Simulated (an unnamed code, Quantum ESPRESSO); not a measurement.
# Band offsets of the CdS/InP(110) superlattice, 5 + 5 layers, a = 5.831 Å, part 5 of 7

How do the band edges meet in the CdS/InP(110) superlattice, 5 + 5 layers, a = 5.831 Å?

Quantum ESPRESSO 7.5; plane-wave DFT, LDA, GBRV ultrasoft pseudopotentials; cross-check by the unnamed code with PAW datasets.

So far. Step 3 (Ground state of bulk CdS): The run needed 8 iterations to bring the estimated error under 1e-07 Ry.

## 11. Ground state of the superlattice

The superlattice gives the step of the mean potential between the two crystals; (110) layers are neutral, so no field builds up.

System of this step: CdS/InP(110) superlattice, 5 + 5 layers, a = 5.831 Å. The cell holds 20 atoms: 5 Cd, 5 S, 5 In and 5 P. Cell: a = 5.831 Å, b = 4.123 Å, c = 20.616 Å, α = 90.0°, β = 90.0°, γ = 90.0°. Regions: CdS, 10 atoms (5 Cd and 5 S); InP, 10 atoms (5 In and 5 P). The structure's axis is c.

The input, ab.in:

```
&control
  prefix = 'ab'
  outdir = './out'
  pseudo_dir = './pseudo'
  calculation = 'scf'
  tprnfor = .true.
/
&system
  ibrav = 0
  nat = 20
  ntyp = 4
  ecutwfc = 40
  ecutrho = 200
  occupations = 'smearing'
  smearing = 'fd'
  degauss = 0.002
/
&electrons
  conv_thr = 1e-07
  mixing_beta = 0.5
  electron_maxstep = 120
/
ATOMIC_SPECIES
  Cd  112.4140  cd_lda_v1.uspp.F.UPF
  S   32.0600  s_lda_v1.4.uspp.F.UPF
  In  114.8180  in_lda_v1.4.uspp.F.UPF
  P   30.9738  p_lda_v1.5.uspp.F.UPF
CELL_PARAMETERS angstrom
  5.83100000000000 0.00000000000000 0.00000000000000
  0.00000000000000 4.12313964110000 0.00000000000000
  0.00000000000000 0.00000000000000 20.61569820550000
ATOMIC_POSITIONS crystal
  Cd  0.000000000000 0.000000000000 0.000000000000
  S   0.250000000000 0.500000000000 0.000000000000
  Cd  0.500000000000 0.500000000000 0.100000000000
  S   0.750000000000 0.000000000000 0.100000000000
  Cd  0.000000000000 0.000000000000 0.200000000000
  S   0.250000000000 0.500000000000 0.200000000000
  Cd  0.500000000000 0.500000000000 0.300000000000
  S   0.750000000000 0.000000000000 0.300000000000
  Cd  0.000000000000 0.000000000000 0.400000000000
  S   0.250000000000 0.500000000000 0.400000000000
  In  0.500000000000 0.500000000000 0.500000000000
  P   0.750000000000 0.000000000000 0.500000000000
  In  0.000000000000 0.000000000000 0.600000000000
  P   0.250000000000 0.500000000000 0.600000000000
  In  0.500000000000 0.500000000000 0.700000000000
  P   0.750000000000 0.000000000000 0.700000000000
  In  0.000000000000 0.000000000000 0.800000000000
  P   0.250000000000 0.500000000000 0.800000000000
  In  0.500000000000 0.500000000000 0.900000000000
  P   0.750000000000 0.000000000000 0.900000000000
K_POINTS automatic
  6 8 1 0 0 0
```

Run with:

```bash
OMP_NUM_THREADS=1 mpirun -n 4 pw.x -nk 2 -in ab.in > ab.out
```

Output:

```text
[banner, memory and clock lines left out]
Program PWSCF v.7.5 starts

          URL

     Message from routine setup:
     using ibrav=0 with symmetry is DISCOURAGED, use correct ibrav instead

     bravais-lattice index     =            0
     lattice parameter (alat)  =      11.0190  a.u.
     unit-cell volume          =    3344.7660 (a.u.)^3
     number of atoms/cell      =           20
     number of atomic types    =            4
     number of electrons       =       180.00
     number of Kohn-Sham states=          108
     kinetic-energy cutoff     =      40.0000  Ry
     charge density cutoff     =     200.0000  Ry
     scf convergence threshold =      1.0E-07
     mixing beta               =       0.5000
     number of iterations used =            8  plain     mixing
     Exchange-correlation=  SLA  PZ   NOGX NOGC
                           (   1   1   0   0   0   0   0)

     celldm(1)=  11.018993  celldm(2)=   0.000000  celldm(3)=   0.000000
     celldm(4)=   0.000000  celldm(5)=   0.000000  celldm(6)=   0.000000

     crystal axes: (cart. coord. in units of alat)
               a(1) = (   1.000000   0.000000   0.000000 )
               a(2) = (   0.000000   0.707107   0.000000 )
               a(3) = (   0.000000   0.000000   3.535534 )

     reciprocal axes: (cart. coord. in units 2 pi/alat)
               b(1) = (  1.000000  0.000000  0.000000 )
               b(2) = (  0.000000  1.414214  0.000000 )
               b(3) = (  0.000000  0.000000  0.282843 )

     PseudoPot. # 1 for Cd read from file:
     ./pseudo/cd_lda_v1.uspp.F.UPF
     Pseudo is Ultrasoft + core correction, Zval = 12.0
     Generated by new atomic code, or converted to UPF format
     Using radial grid of  889 points,  6 beta functions with:
                l(1) =   0
                l(2) =   0
                l(3) =   1
                l(4) =   1
                l(5) =   2
                l(6) =   2
     Q(r) pseudized with  6 coefficients,  rinner =    1.000   1.000   1.000
                                                       1.000   1.000

     PseudoPot. # 2 for S  read from file:
     ./pseudo/s_lda_v1.4.uspp.F.UPF
     Pseudo is Ultrasoft + core correction, Zval =  6.0
     Generated by new atomic code, or converted to UPF format
     Using radial grid of  907 points,  6 beta functions with:
                l(1) =   0
                l(2) =   0
                l(3) =   1
                l(4) =   1
                l(5) =   2
                l(6) =   2
     Q(r) pseudized with  8 coefficients,  rinner =    1.300   1.300   1.300
                                                       1.300   1.300

     PseudoPot. # 3 for In read from file:
     ./pseudo/in_lda_v1.4.uspp.F.UPF
     Pseudo is Ultrasoft + core correction, Zval = 13.0
     Generated by new atomic code, or converted to UPF format
     Using radial grid of  889 points,  6 beta functions with:
                l(1) =   0
                l(2) =   0
                l(3) =   1
                l(4) =   1
                l(5) =   2
                l(6) =   2
     Q(r) pseudized with  6 coefficients,  rinner =    1.400   1.400   1.400
                                                       1.400   1.400

     PseudoPot. # 4 for P  read from file:
     ./pseudo/p_lda_v1.5.uspp.F.UPF
     Pseudo is Ultrasoft + core correction, Zval =  5.0
     Generated by new atomic code, or converted to UPF format
     Using radial grid of  903 points,  6 beta functions with:
                l(1) =   0
                l(2) =   0
                l(3) =   1
                l(4) =   1
                l(5) =   2
                l(6) =   2
     Q(r) pseudized with  8 coefficients,  rinner =    1.300   1.300   1.300
                                                       1.300   1.300

     atomic species   valence    mass     pseudopotential
     Cd               12.00   112.41400     Cd( 1.00)
     S                 6.00    32.06000     S ( 1.00)
     In               13.00   114.81800     In( 1.00)
     P                 5.00    30.97380     P ( 1.00)

      2 Sym. Ops. (no inversion) found

   Cartesian axes

     site n.     atom                  positions (alat units)
         1        Cd     tau(   1) = (   0.0000000   0.0000000   0.0000000  )
         2        S      tau(   2) = (   0.2500000   0.3535534   0.0000000  )
         3        Cd     tau(   3) = (   0.5000000   0.3535534   0.3535534  )
         4        S      tau(   4) = (   0.7500000   0.0000000   0.3535534  )
         5        Cd     tau(   5) = (   0.0000000   0.0000000   0.7071068  )
         6        S      tau(   6) = (   0.2500000   0.3535534   0.7071068  )
         7        Cd     tau(   7) = (   0.5000000   0.3535534   1.0606602  )
         8        S      tau(   8) = (   0.7500000   0.0000000   1.0606602  )
         9        Cd     tau(   9) = (   0.0000000   0.0000000   1.4142136  )
        10        S      tau(  10) = (   0.2500000   0.3535534   1.4142136  )
        11        In     tau(  11) = (   0.5000000   0.3535534   1.7677670  )
        12        P      tau(  12) = (   0.7500000   0.0000000   1.7677670  )
        13        In     tau(  13) = (   0.0000000   0.0000000   2.1213203  )
        14        P      tau(  14) = (   0.2500000   0.3535534   2.1213203  )
        15        In     tau(  15) = (   0.5000000   0.3535534   2.4748737  )
        16        P      tau(  16) = (   0.7500000   0.0000000   2.4748737  )
        17        In     tau(  17) = (   0.0000000   0.0000000   2.8284271  )
        18        P      tau(  18) = (   0.2500000   0.3535534   2.8284271  )
        19        In     tau(  19) = (   0.5000000   0.3535534   3.1819805  )
        20        P      tau(  20) = (   0.7500000   0.0000000   3.1819805  )

     number of k points=    20  Fermi-Dirac smearing, width (Ry)=  0.0020
                       cart. coord. in units 2pi/alat
        k(    1) = (   0.0000000   0.0000000   0.0000000), wk =   0.0416667
        k(    2) = (   0.0000000   0.1767767   0.0000000), wk =   0.0833333
        k(    3) = (   0.0000000   0.3535534   0.0000000), wk =   0.0833333
        k(    4) = (   0.0000000   0.5303301   0.0000000), wk =   0.0833333
        k(    5) = (   0.0000000  -0.7071068   0.0000000), wk =   0.0416667
        k(    6) = (   0.1666667   0.0000000   0.0000000), wk =   0.0833333
        k(    7) = (   0.1666667   0.1767767   0.0000000), wk =   0.1666667
        k(    8) = (   0.1666667   0.3535534   0.0000000), wk =   0.1666667
        k(    9) = (   0.1666667   0.5303301   0.0000000), wk =   0.1666667
        k(   10) = (   0.1666667  -0.7071068   0.0000000), wk =   0.0833333
[...]
4.1228   4.2965   4.5277   4.5987   4.7591   4.9270   4.9435   5.0876
     5.1722   5.6283   8.2901   8.7131   8.9959   9.2411   9.3554   9.3862
     9.6748   9.6957   9.7906   9.9706  10.5287  10.6258  10.7417  10.8278
    10.9065  10.9474  11.1381  11.1871

          k =-0.5000 0.0000 0.0000 ( 14286 PWs)   bands (ev):

    -7.8652  -7.8639  -7.7853  -7.7800  -7.7432  -7.6757  -7.6704  -7.6429
    -7.6424  -7.6071  -7.6014  -7.5986  -7.5756  -7.5709  -7.5662  -7.5569
    -7.5517  -7.5195  -7.5173  -7.5003  -7.4724  -7.4605  -7.4413  -7.4350
    -7.4302  -6.3513  -6.3101  -6.2807  -6.2410  -6.2323  -4.0494  -4.0105
    -3.7702  -3.5781  -3.4532  -1.9081  -1.9052  -1.8960  -1.8884  -1.8851
    -1.8716  -1.8691  -1.8395  -1.8297  -1.8141  -1.7398  -1.6658  -1.5986
    -1.5523  -1.5214  -1.5168  -1.5085  -1.5074  -1.4923  -1.4762  -1.4697
    -1.4654  -1.4478  -1.3573  -1.2558   0.8675   1.0475   1.1293   1.3684
     2.2651   2.3238   2.4773   2.5078   3.1885   3.2584   4.4656   4.5417
     4.5703   4.6123   4.6351   4.7420   4.8034   4.8139   4.8379   4.8799
     5.1466   5.1953   5.2157   5.2318   5.2456   5.4210   5.4701   5.5056
     5.5387   5.5791   8.1177   8.1324   8.4588   8.4818   8.8661   8.9368
     8.9924   9.2608   9.2750   9.3818   9.5736   9.7610  10.4412  10.7823
    10.8086  10.9965  11.2822  11.4838

          k =-0.5000 0.1768 0.0000 ( 14266 PWs)   bands (ev):

    -7.8597  -7.8581  -7.7846  -7.7780  -7.7463  -7.6879  -7.6828  -7.6408
    -7.6356  -7.6069  -7.5951  -7.5911  -7.5752  -7.5704  -7.5675  -7.5513
    -7.5497  -7.5234  -7.5227  -7.4990  -7.4763  -7.4571  -7.4403  -7.4401
    -7.4331  -6.3285  -6.2880  -6.2572  -6.2189  -6.2114  -3.9528  -3.9128
    -3.6829  -3.4858  -3.3676  -1.9009  -1.8981  -1.8900  -1.8805  -1.8708
    -1.8703  -1.8599  -1.8416  -1.7819  -1.7492  -1.7200  -1.6424  -1.5785
    -1.5390  -1.5343  -1.5320  -1.5175  -1.5018  -1.5012  -1.4867  -1.4831
    -1.4583  -1.4064  -1.3045  -1.2178   0.9201   1.1010   1.1932   1.4379
     2.2225   2.2770   2.3928   2.4534   2.8722   2.9098   4.0450   4.0765
     4.2623   4.2955   4.3175   4.3711   4.5450   4.5716   4.6938   4.7247
     4.8251   4.8967   4.9298   5.0422   5.1990   5.3426   5.4618   5.5516
     5.6097   5.6206   8.7047   8.7102   8.8835   8.9692   9.1009   9.1877
     9.3612   9.5455   9.6061   9.6689   9.9356   9.9869  10.7208  10.9459
    11.0041  11.0478  11.1871  11.2489

          k =-0.5000 0.3536 0.0000 ( 14304 PWs)   bands (ev):

    -7.8476  -7.8449  -7.7849  -7.7760  -7.7597  -7.7182  -7.7127  -7.6351
    -7.6210  -7.5982  -7.5878  -7.5806  -7.5744  -7.5727  -7.5554  -7.5425
    -7.5402  -7.5343  -7.5302  -7.4948  -7.4828  -7.4519  -7.4474  -7.4400
    -7.4366  -6.2730  -6.2346  -6.1997  -6.1650  -6.1609  -3.6942  -3.6482
    -3.4529  -3.2361  -3.1404  -1.8954  -1.8812  -1.8701  -1.8660  -1.8488
    -1.8444  -1.8271  -1.8240  -1.6522  -1.6470  -1.6370  -1.5977  -1.5694
    -1.5473  -1.5465  -1.5355  -1.5214  -1.5110  -1.4939  -1.4776  -1.4535
    -1.3808  -1.3143  -1.1961  -1.1250   0.9998   1.1817   1.2938   1.5660
     1.8183   1.9109   1.9734   2.1206   2.1756   2.2005   3.4961   3.5144
     3.5536   3.6490   3.6801   3.7385   3.8827   3.9615   4.5458   4.6283
     4.7108   4.7372   4.8097   4.8197   5.0777   5.2874   5.3065   5.4095
     5.5824   5.6196   8.7158   9.0616   9.2450   9.5065   9.5245   9.5300
     9.6644   9.7728   9.8344   9.8377  10.8562  10.9501  10.9641  10.9958
    11.3221  11.3581  11.4529  11.4641

          k =-0.5000 0.5303 0.0000 ( 14328 PWs)   bands (ev):

    -7.8379  -7.8324  -7.7840  -7.7791  -7.7741  -7.7506  -7.7446  -7.6294
    -7.6145  -7.5852  -7.5844  -7.5777  -7.5749  -7.5666  -7.5515  -7.5412
    -7.5301  -7.5291  -7.5282  -7.4869  -7.4855  -7.4627  -7.4457  -7.4357
    -7.4316  -6.2172  -6.1809  -6.1412  -6.1102  -6.1102  -3.3854  -3.3238
    -3.1879  -2.9301  -2.8724  -1.8841  -1.8789  -1.8579  -1.8512  -1.8255
    -1.8229  -1.8034  -1.7928  -1.6009  -1.5859  -1.5719  -1.5572  -1.5464
    -1.5405  -1.5229  -1.5017  -1.4911  -1.4884  -1.4600  -1.4568  -1.2982
    -1.2484  -1.1654  -1.0710  -1.0087   0.8853   0.9963   1.0440   1.0601
     1.0637   1.5314   1.5801   1.6186   1.6612   1.7430   3.0365   3.1031
     3.2349   3.2902   3.5513   3.7943   3.9524   4.0284   4.1492   4.2154
     4.2881   4.4295   4.8209   4.8462   4.8958   5.0130   5.2750   5.3554
     5.4128   5.6103   8.1823   8.5622   9.1021   9.3692   9.5039   9.5647
    10.0808  10.2257  10.3399  10.3492  11.0202  11.0479  11.0946  11.1553
    11.1887  11.2171  11.2445  11.3271

          k =-0.5000-0.7071 0.0000 ( 14356 PWs)   bands (ev):

    -7.8350  -7.8276  -7.7867  -7.7737  -7.7735  -7.7696  -7.7640  -7.6272
    -7.6140  -7.5838  -7.5800  -7.5778  -7.5737  -7.5635  -7.5554  -7.5416
    -7.5253  -7.5246  -7.5222  -7.4857  -7.4821  -7.4668  -7.4481  -7.4302
    -7.4283  -6.1940  -6.1587  -6.1167  -6.0892  -6.0872  -3.2368  -3.1613
    -3.0653  -2.7772  -2.7432  -1.8868  -1.8697  -1.8547  -1.8535  -1.8127
    -1.8051  -1.7972  -1.7881  -1.6108  -1.5808  -1.5681  -1.5454  -1.5414
    -1.5237  -1.5091  -1.5026  -1.4903  -1.4749  -1.3785  -1.3561  -1.2051
    -1.1746  -1.0710  -1.0016  -0.9455   0.6526   0.7207   0.7302   0.7603
     0.8462   1.2395   1.3131   1.4375   1.5433   1.6808   3.0265   3.1489
     3.2985   3.3988   3.5288   3.8675   3.8723   3.9362   3.9592   3.9859
     4.1580   4.4846   4.6714   4.7033   4.7742   5.0173   5.0810   5.3207
     5.4881   5.6365   7.8970   8.3229   9.0638   9.3047   9.5142   9.5768
    10.4658  10.4824  10.5949  10.6364  10.6954  10.8299  10.8676  10.9364
    10.9749  11.0841  11.2263  11.3680

     the Fermi energy is     6.6481 ev

!    total energy              =   -1436.99031358 Ry
     estimated scf accuracy    <       0.00000005 Ry
     smearing contrib. (-TS)   =      -0.00000464 Ry
     internal energy E=F+TS    =   -1436.99030894 Ry

     The total energy is F=E-TS. E is the sum of the following terms:
     one-electron contribution =    -467.73732093 Ry
     hartree contribution      =     361.13965873 Ry
     xc contribution           =    -452.71427200 Ry
     ewald contribution        =    -877.67837473 Ry

     convergence has been achieved in  37 iterations

     negative rho (up, down):  9.749E-02 0.000E+00

     Forces acting on atoms (cartesian axes, Ry/au):

     atom    1 type  1   force =    -0.01030595    0.00000000   -0.00849654
     atom    2 type  2   force =     0.00736039    0.00000000    0.00492748
     atom    3 type  1   force =     0.00338102    0.00000000    0.00194420
     atom    4 type  2   force =     0.00164902    0.00000000    0.00386803
     atom    5 type  1   force =    -0.00216780    0.00000000    0.00024106
     atom    6 type  2   force =     0.00010257    0.00000000   -0.00003433
     atom    7 type  1   force =     0.00354113    0.00000000   -0.00164272
     atom    8 type  2   force =     0.00164912    0.00000000   -0.00393183
     atom    9 type  1   force =    -0.01035343    0.00000000    0.00849049
     atom   10 type  2   force =     0.00735984    0.00000000   -0.00497281
     atom   11 type  3   force =     0.00954568    0.00000000    0.00668348
     atom   12 type  4   force =    -0.00298182    0.00000000   -0.01234421
     atom   13 type  3   force =    -0.00436901    0.00000000   -0.00015487
     atom   14 type  4   force =    -0.00542105    0.00000000   -0.00363754
     atom   15 type  3   force =     0.00433421    0.00000000   -0.00005037
     atom   16 type  4   force =    -0.00010900    0.00000000   -0.00001454
     atom   17 type  3   force =    -0.00436014    0.00000000    0.00003771
     atom   18 type  4   force =    -0.00541988    0.00000000    0.00360959
     atom   19 type  3   force =     0.00954779    0.00000000   -0.00683887
     atom   20 type  4   force =    -0.00298267    0.00000000    0.01231661

     Total force =     0.036382     Total SCF correction =     0.001203

     XML data file, charge density, pseudopotentials, collected wavefunctions

```

Numbers from this step:

| Property | Result |
| --- | --- |
| free energy | -19551.2492 eV |
| Fermi energy | 6.648 eV |

By routine:

```tsv
routine	calls
PWSCF	1
electrons	1
c_bands	37
cegterg	420
h_psi	4672
vloc_psi	4672
fftw	573348
calbec	5082
h_psi:calbec	4672
add_vuspsi	4672
s_psi	4672
sum_band	37
cdiaghg	4662
newd	38
```

The run needed 37 iterations to bring the estimated error under 1e-07 Ry; the largest force on any atom, held or free, is 0.34 eV/Å.

## 12. Potential by pp.x of the superlattice

The input, ab.pot.in:

```
&inputpp
  prefix = 'ab'
  outdir = './out'
  filplot = 'ab.pot.dat'
  plot_num = 11
/
```

Run with:

```bash
OMP_NUM_THREADS=1 mpirun -n 4 pp.x -in ab.pot.in > ab.pot.out
```

Output:

```text
[banner, memory and clock lines left out]
Program POST-PROC v.7.5 starts

          URL

     ./out/ab.save/

     IMPORTANT: XC functional enforced from input :
     Exchange-correlation= PZ
                           (   1   1   0   0   0   0   0)
     Any further DFT definition will be discarded
     Please, verify this is what you really want

     negative rho (up, down):  9.749E-02 0.000E+00

     Calling punch_plot, plot_num =  11
     Writing data to file  ab.pot.dat
     Message from routine chdens:
     namelist plot not found or invalid, exiting
```

Electrostatic potential energy in the ca plane at fractional y = 0.000, with atoms of Cd and S and P and In within 0.2 Å of it. With pseudopotentials it is smooth inside the atoms' cores, unlike the true potential.

Ten even steps from '0' (-74 eV) to '9' (5 eV), each cell a mean:
```
99864346899999753357999997410268999985201589
78976567887788865578876788643578877887434788
25898889962148988889731278877888511688877886
03899999840017999999600058999997200389999984
04899999951027999999720169999998300489999985
57999999985468999999864589999999745799999998
99999999999899999999998899999999988999999999
99999999999999999999999999999999999999999999
99999999999999999999999999999999999999999999
99999999999999999999999999999999999999999999
99999999999999999999999999999999999999999999
99999999999999999999999999999999999999999999
99999899999999999999999999988999999999988999
99987668999999876679999999755689999998655799
99975446899999754458999998521368999986312589
99864235899999743357999997300158999985100479
```
Columns run along c (16.0 Å, from fractional 0.11 to 0.89 of the cell; values clipped at the 3rd and 97th percentile), rows up along a (5.8 Å). Atoms in or near the plane, at fractional coordinates: Cd at (0.20, 0.00), S at (0.30, 0.75), Cd at (0.40, 0.00), P at (0.50, 0.75), In at (0.60, 0.00), P at (0.70, 0.75), In at (0.80, 0.00).

## 13. Macroscopic average of the superlattice

The input, ab.avg.in:

```
1
ab.pot.dat
1.0
200
3
7.7916046953
```

Run with:

```bash
OMP_NUM_THREADS=1 average.x < ab.avg.in > ab.avg.out
```

Output:

```text
[banner, memory and clock lines left out]
Program AVERAGE v.7.5 starts

          URL

     Reading header from file  ab.pot.dat
     Reading data from file  ab.pot.dat
     Output written to file avg.dat

[...]
```

Numbers from this step:

- average.x's running mean in the CdS layers, on the run's own zero: 3.527 eV
- slope of the running mean in the CdS layers: -3.60e-5 eV/Å
- mean potential by an exact Fourier window in the CdS layers, on the run's own zero: 3.528 eV
- average.x's running mean in the InP layers, on the run's own zero: 2.004 eV
- slope of the running mean in the InP layers: -5.91e-5 eV/Å
- mean potential by an exact Fourier window in the InP layers, on the run's own zero: 2.004 eV

Electrostatic potential energy of an electron; zero at the Fermi level; window 4.1231 Å. Potential energy, running mean against z:

```tsv
z (Å)	potential energy, running mean (eV)
0.0	-3.51
0.5	-3.28
1.0	-3.17
1.5	-3.14
2.0	-3.13
2.5	-3.13
3.0	-3.12
3.5	-3.11
4.0	-3.11
4.5	-3.11
5.0	-3.12
5.5	-3.13
6.0	-3.13
6.5	-3.14
7.0	-3.15
7.5	-3.22
8.0	-3.39
8.5	-3.64
9.0	-3.82
9.5	-3.93
10.0	-4.09
10.5	-4.35
11.0	-4.54
11.5	-4.61
12.0	-4.63
12.5	-4.64
13.0	-4.64
13.5	-4.65
14.0	-4.65
14.5	-4.65
15.0	-4.65
15.5	-4.64
16.0	-4.64
16.5	-4.63
17.0	-4.62
17.5	-4.60
18.0	-4.50
18.5	-4.27
19.0	-4.03
19.5	-3.89
20.0	-3.78
20.5	-3.57
```

(Continued in part 6 of 7.)

[Logs are printed without paths, hosts, clocks, repeated set-up lines and the standing remarks that a program may print on its own settings, such as how far it seeks lower states.]

[Hosts, paths, dates, database ids (printed as entryN), source tags and the programs' standing remarks are cut or masked in the printed files.]

[Maps of the electrostatic potential energy from the unnamed code leave out the sawtooth potential of an applied field or a dipole correction, so their vacuum need not be flat; planar profiles and work functions include it.]
